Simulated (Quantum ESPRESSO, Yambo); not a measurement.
# Quasiparticle gap of BiTeI (1T monolayer (Janus)) in Yambo, part 2 of 3

Wanted: ground state, empty states, screening and self-energy for BiTeI (1T monolayer (Janus)).

Quantum ESPRESSO 7.5 and Yambo 5.3.0; PBE and many-body steps on it, plane waves. Known limits of the many-body steps: not at the basis limit; no spin-orbit coupling.

So far. Step 2 (Ground state): The gap is indirect, with the least direct gap 0.38 eV higher. Step 3 (Bands along the symmetry lines): The gap is 1.524 eV, −0.010 eV from the run before at this level.

### Step 4. Empty states on the mesh, 6×6×1 mesh, 163 bands

Level of this step: DFT, PBE, plane waves, norm-conserving pseudopotentials (Quantum ESPRESSO).

The sums over transitions need many empty states on a uniform mesh; this step solves for them.

Input file pw.in:

```
&control
  calculation = 'nscf'
  prefix = 'x'
  outdir = 'o'
  pseudo_dir = 'pseudo'
/
&system
  ibrav = 0
  nat = 3
  ntyp = 3
  ecutwfc = 88.0
  nbnd = 163
  force_symmorphic = .true.
/
&electrons
  conv_thr = 1e-9
  electron_maxstep = 80
  diago_full_acc = .true.
  diago_thr_init = 5e-6
/
ATOMIC_SPECIES
  Bi 208.98 Bi.upf
  Te 127.6 Te.upf
  I 126.9 I.upf
CELL_PARAMETERS angstrom
  4.4266797409 0.0000000003 0.0000000000
  -2.2133398707 3.8336171099 0.0000000000
  0.0000000000 0.0000000000 16.0000000000
ATOMIC_POSITIONS crystal
  Bi 0.0000000000 0.0000000000 0.5075591276
  Te 0.3333333333 0.6666666667 0.6141496707
  I 0.6666666667 0.3333333333 0.3782912017
K_POINTS automatic
  6 6 1 0 0 0
```

Command:

```bash
$ OMP_NUM_THREADS=1 mpirun -n 8 pw.x -nk 4 -in pw.in > pw.out
```

The log of the run:

```text
[banner, memory and clock lines left out]
Program PWSCF v.7.5 starts

     Atomic positions and unit cell read from directory:
     o/x.save/

     Message from routine setup:
     using ibrav=0 with symmetry is DISCOURAGED, use correct ibrav instead

     bravais-lattice index     =            0
     lattice parameter (alat)  =       8.3652  a.u.
     unit-cell volume          =    1832.3289 (a.u.)^3
     number of atoms/cell      =            3
     number of atomic types    =            3
     number of electrons       =        72.00
     number of Kohn-Sham states=          163
     kinetic-energy cutoff     =      88.0000  Ry
     charge density cutoff     =     352.0000  Ry
     Exchange-correlation= PBE
                           (   1   4   3   4   0   0   0)

     celldm(1)=   8.365212  celldm(2)=   0.000000  celldm(3)=   0.000000
     celldm(4)=   0.000000  celldm(5)=   0.000000  celldm(6)=   0.000000

     crystal axes: (cart. coord. in units of alat)
               a(1) = (   1.000000   0.000000   0.000000 )
               a(2) = (  -0.500000   0.866025   0.000000 )
               a(3) = (   0.000000   0.000000   3.614447 )

     reciprocal axes: (cart. coord. in units 2 pi/alat)
               b(1) = (  1.000000  0.577350 -0.000000 )
               b(2) = ( -0.000000  1.154701  0.000000 )
               b(3) = (  0.000000 -0.000000  0.276667 )
     Pseudo is Norm-conserving + core correction, Zval = 23.0
     Generated using ONCVPSP code by D. R. Hamann
     Using radial grid of 1484 points,  7 beta functions with:
     Pseudo is Norm-conserving + core correction, Zval = 24.0
     Generated using ONCVPSP code by D. R. Hamann
     Using radial grid of 1294 points,  8 beta functions with:
     Pseudo is Norm-conserving + core correction, Zval = 25.0
     Generated using ONCVPSP code by D. R. Hamann
     Using radial grid of 1188 points,  8 beta functions with:
     Bi               23.00   208.98000     Bi( 1.00)
     Te               24.00   127.60000     Te( 1.00)
     I                25.00   126.90000     I ( 1.00)

      6 Sym. Ops. (no inversion) found

   Cartesian axes

     site n.     atom                  positions (alat units)
         1        Bi     tau(   1) = (   0.0000000   0.0000000   1.8345456  )
         2        Te     tau(   2) = (  -0.0000000   0.5773503   2.2198115  )
         3        I      tau(   3) = (   0.5000000   0.2886751   1.3673136  )

     number of k points=     7
                       cart. coord. in units 2pi/alat
        k(    1) = (   0.0000000   0.0000000   0.0000000), wk =   0.0555556
        k(    2) = (  -0.0000000   0.1924501   0.0000000), wk =   0.3333333
        k(    3) = (  -0.0000000   0.3849002   0.0000000), wk =   0.3333333
        k(    4) = (   0.0000000  -0.5773503   0.0000000), wk =   0.1666667
        k(    5) = (   0.1666667   0.2886751   0.0000000), wk =   0.3333333
        k(    6) = (   0.1666667   0.4811252   0.0000000), wk =   0.6666667
        k(    7) = (   0.3333333   0.5773503   0.0000000), wk =   0.1111111

     Dense  grid:   203983 G-vectors     FFT dimensions: (  50,  50, 192)

     The potential is recalculated from file :
     o/x.save/charge-density

     Starting wfcs are   39 randomized atomic wfcs +  124 random wfcs

     Band Structure Calculation

     End of band structure calculation

          k = 0.0000 0.0000 0.0000 ( 25531 PWs)   bands (ev):

  -174.3246-158.4081-153.1216-121.2885-121.2654-121.2654-108.4371-108.4371
  -108.4129 -91.2014 -91.1998 -91.1998 -43.9466 -43.9409 -43.9409 -43.9218
   -43.9218 -35.6974 -35.6974 -35.6758 -35.6758 -35.6669 -22.4573 -22.4573
   -22.4536 -22.4487 -22.4487 -12.4166 -11.0740  -7.9957  -1.5893  -0.9942
[...]
[... 9 further rows ...]
[...]
35.8570  35.8571  36.0026

          k =-0.0000 0.1925 0.0000 ( 25599 PWs)   bands (ev):

  -174.3246-158.4081-153.1216-121.2885-121.2654-121.2654-108.4371-108.4371
[...]
[... 9 further rows ...]
[...]
35.0525  35.2467  35.5411

          k =-0.0000 0.3849 0.0000 ( 25550 PWs)   bands (ev):

  -174.3246-158.4081-153.1216-121.2885-121.2654-121.2654-108.4371-108.4371
[...]
16.7131  16.7673  17.1790  17.5677  17.6184  17.9299  18.0116  18.4328
     [... 9 further rows ...]
    33.1112  33.1571  33.3412  33.4790  33.5540  33.9977  34.0077  34.2107
    34.3663  34.7833  34.8019

          k = 0.0000-0.5774 0.0000 ( 25498 PWs)   bands (ev):

     [... further k-points ...]

     highest occupied, lowest unoccupied level (ev):    -0.0089    1.5470

     XML data file, pseudopotentials, collected wavefunctions
```

Elapsed: 62 s, on 8 MPI ranks of Arm Neoverse V2, shared host; peak memory 2 GiB.

Numbers from this step:

```
gap                                                           : 1.556 eV
k of the valence top                                          : 0, 0.1667, 0
k of the conduction bottom                                    : 0, 0, 0
least direct gap                                              : 1.915 eV
k points computed                                             : 7
lowest point of the top converged band, above the valence top : 33.72 eV
```

On this mesh the gap is 1.556 eV.

### Step 5. Conversion and set-up

This step: Yambo 5.3.0; conversion and set-up on PBE, plane waves, norm-conserving pseudopotentials.

The states are converted to the many-body program's format and the q mesh is built.

Command:

```bash
$ (cd o/x.save; p2y > p2y.log; mv SAVE ../..); yambo > setup.log
```

The log of the run:

```text
 Yambo, version 5.3.0

 [02] CORE Variables Setup
 =========================

  [02.01] Unit cells
  ==================

  Cell kind             :  HCP
  Atoms in the cell     :  Bi  Te  I
  number of Bi atoms    :  1
  number of Te atoms    :  1
  number of I  atoms    :  1

  List of atomic masses
  Mass of Bi    :  208.9800
  Mass of Te    :  127.6000
  Mass of I     :  126.9000

  List of atomic coordinates    : [cc]
  Bi1       :   0.00000   0.00000  15.34636  order 1
  Te1       : -0.73322E-09   4.8297       18.569      order 2
  I1       :   4.18261   2.41483  11.43787  order 3

  Alat factors          :   8.36521   7.24449  30.23562 [a.u.]
  Direct lattice volume :   1832.33    [a.u.]
  Direct lattice vectors:  A[ 1 ]  A[ 2 ]  A[ 3 ]
   A[ 1 ]:   1.0000      0.78255E-10   0.0000      [iru]
    8.3652      0.56692E-09   0.0000      [cc]
   A[ 2 ]: -0.500000  1.000000  0.000000  [iru]
  -4.182606  7.244486  0.000000  [cc]
   A[ 3 ]:  0.000000  0.000000  1.000000  [iru]
    0.00000   0.00000  30.23562  [cc]

  Recip. lattice volume :  0.135374 [a.u.]
  Recip. lattice vectors:  B[ 1 ]  B[ 2 ]  B[ 3 ]
   B[ 1 ]:  1.000000  0.500000  0.000000  [iku]
   0.751109  0.433653 -0.000000  [cc]
   B[ 2 ]: -0.78255E-10   1.0000       0.0000      [iku]
  -0.58778E-10  0.86731       0.0000      [cc]
   B[ 3 ]:  0.000000  0.000000  1.000000  [iku]
   0.000000 -0.000000  0.207807  [cc]

  [02.02] Symmetries
  ==================

  Inversion symmetry    : yes
  Spatial inversion     : no
  Inversion index       :   7
  K-space Time-reversal : yes
  Magnetic symmetries   : no
  Time-reversal derived K-space symmetries:   7  12
  Group table correct   : yes
  Symmetries units      :  [cc]

   [S  1]:   1.0000     -0.73304E-28   0.0000     -0.41706E-17   1.0000       0.0000       0.0000       0.0000       1.0000
   [S  2]: -0.500000  0.866025  0.000000 -0.866025 -0.500000  0.000000  0.000000  0.000000  1.000000
   [S  3]: -0.500000 -0.866025  0.000000  0.866025 -0.500000  0.000000  0.000000  0.000000  1.000000
   [S  4]:  -1.0000     -0.13554E-09   0.0000     -0.13043E-09   1.0000       0.0000       0.0000       0.0000       1.0000
   [S  5]:  0.500000  0.866025  0.000000  0.866025 -0.500000  0.000000  0.000000  0.000000  1.000000
   [S  6]:  0.500000 -0.866025  0.000000 -0.866025 -0.500000  0.000000  0.000000  0.000000  1.000000
   [S* 7]:  -1.0000      0.73304E-28  -0.0000      0.41706E-17  -1.0000      -0.0000      -0.0000      -0.0000      -1.0000
   [S* 8]:  0.500000 -0.866025 -0.000000  0.866025  0.500000 -0.000000 -0.000000 -0.000000 -1.000000
   [S* 9]:  0.500000  0.866025 -0.000000 -0.866025  0.500000 -0.000000 -0.000000 -0.000000 -1.000000
   [S*10]:   1.0000      0.13554E-09  -0.0000      0.13043E-09  -1.0000      -0.0000      -0.0000      -0.0000      -1.0000
   [S*11]: -0.500000 -0.866025 -0.000000 -0.866025  0.500000 -0.000000 -0.000000 -0.000000 -1.000000
[...]
K/Q-points units:
  rlu = crystal or reduced units; cc = cartesian coordinates; iku = interal k-units

  K [1]          [rlu]:  0.000000  0.000000  0.000000
         WF components:  25531
  K [2]          [rlu]:  0.16243E-26  0.16667       0.0000
         WF components:  25599
  K [3]          [rlu]:  0.32487E-26  0.33333       0.0000
         WF components:  25550
  K [4]          [rlu]:  0.39318E-26 -0.50000       0.0000
         WF components:  25498
  K [5]          [rlu]:  0.166667  0.166667  0.000000
         WF components:  25579
  K [6]          [rlu]:  0.166667  0.333333  0.000000
         WF components:  25516
  K [7]          [rlu]:  0.333333  0.333333  0.000000
         WF components:  25536

  [02.05] Energies & Occupations
  ==============================

  [X] === General ===
  [X] Electronic Temperature                        :  0.000000  0.000000 [eV K]
  [X] Bosonic    Temperature                        :  0.000000  0.000000 [eV K]
  [X] Finite Temperature mode                       : no
  [X] El. density                                   :  0.26517E+24 [cm-3]
  [X] Fermi Level                                   : -0.008867 [eV]

  [X] === Gaps and Widths ===
  [X] Conduction Band Min                           :  1.555872 [eV]
  [X] Valence Band Max                              :  0.000000 [eV]
  [X] Filled Bands                                  :   36
  [X] Empty Bands                                   :   37  163
  [X] Direct Gap                                    :  1.914790 [eV]
  [X] Direct Gap localized at k                     :  1
  [X] Indirect Gap                                  :  1.555872 [eV]
  [X] Indirect Gap between kpts                     :  2  1
  [X] Last valence band width                       :  0.645333 [eV]
  [X] 1st conduction band width                     :  1.414338 [eV]

  E @ K [1]:  [eV]
  -174.3157 -158.3993 -153.1127 -121.2796 -121.2565 -121.2565 -108.4283 -108.4283
[...]
occ @ K [1]
[...]
E @ K [2]:  [eV]
[...]
occ @ K [2]
[...]
E @ K [3]:  [eV]
[...]
occ @ K [3]
[...]
E @ K [4]:  [eV]
[...]
occ @ K [4]
[...]
E @ K [5]:  [eV]
[...]
occ @ K [5]
[...]
E @ K [6]:  [eV]
[...]
occ @ K [6]
[...]
E @ K [7]:  [eV]
[...]
occ @ K [7]
[...]
0.000000  0.000000  0.000000  0.000000  0.000000  0.000000  0.000000  0.000000
   0.000000  0.000000  0.000000  0.000000  0.000000  0.000000  0.000000  0.000000

 [03] Transferred momenta grid and indexing
 ==========================================

 IBZ Q-points                                      :   7
 BZ  Q-points                                      :   36

 K/Q-points units:
 rlu = crystal or reduced units; cc = cartesian coordinates; iku = interal k-units

 Q [1]          [rlu]:  0.000000  0.000000  0.000000
 Q [2]          [rlu]: -0.80264E-18  0.16667       0.0000
 Q [3]          [rlu]: -0.16053E-17  0.33333       0.0000
 Q [4]          [rlu]:  0.24079E-17 -0.50000       0.0000
 Q [5]          [rlu]:  0.166667  0.166667  0.000000
 Q [6]          [rlu]:  0.166667  0.333333  0.000000
 Q [7]          [rlu]:  0.333333  0.333333  0.000000

  [03.01] X indexes
  =================

   [03.01.01] Sigma indexes
   ========================

 [06] Game Over & Game summary
```

[end of part 2 of 3]

[Paths, hosts, dates, memory and timing lines, banners, echoed tables and standing remarks are left out of the program output.]

[Logs are printed without paths, hosts, clocks, repeated set-up lines and the standing remarks that a program may print on its own settings, such as how far it seeks lower states.]

[Runs of the session that timed out or met a known fault of the program may be left out.]

[Hosts, paths, dates, database ids (printed as entryN), source tags and the programs' standing remarks are cut or masked in the printed files.]
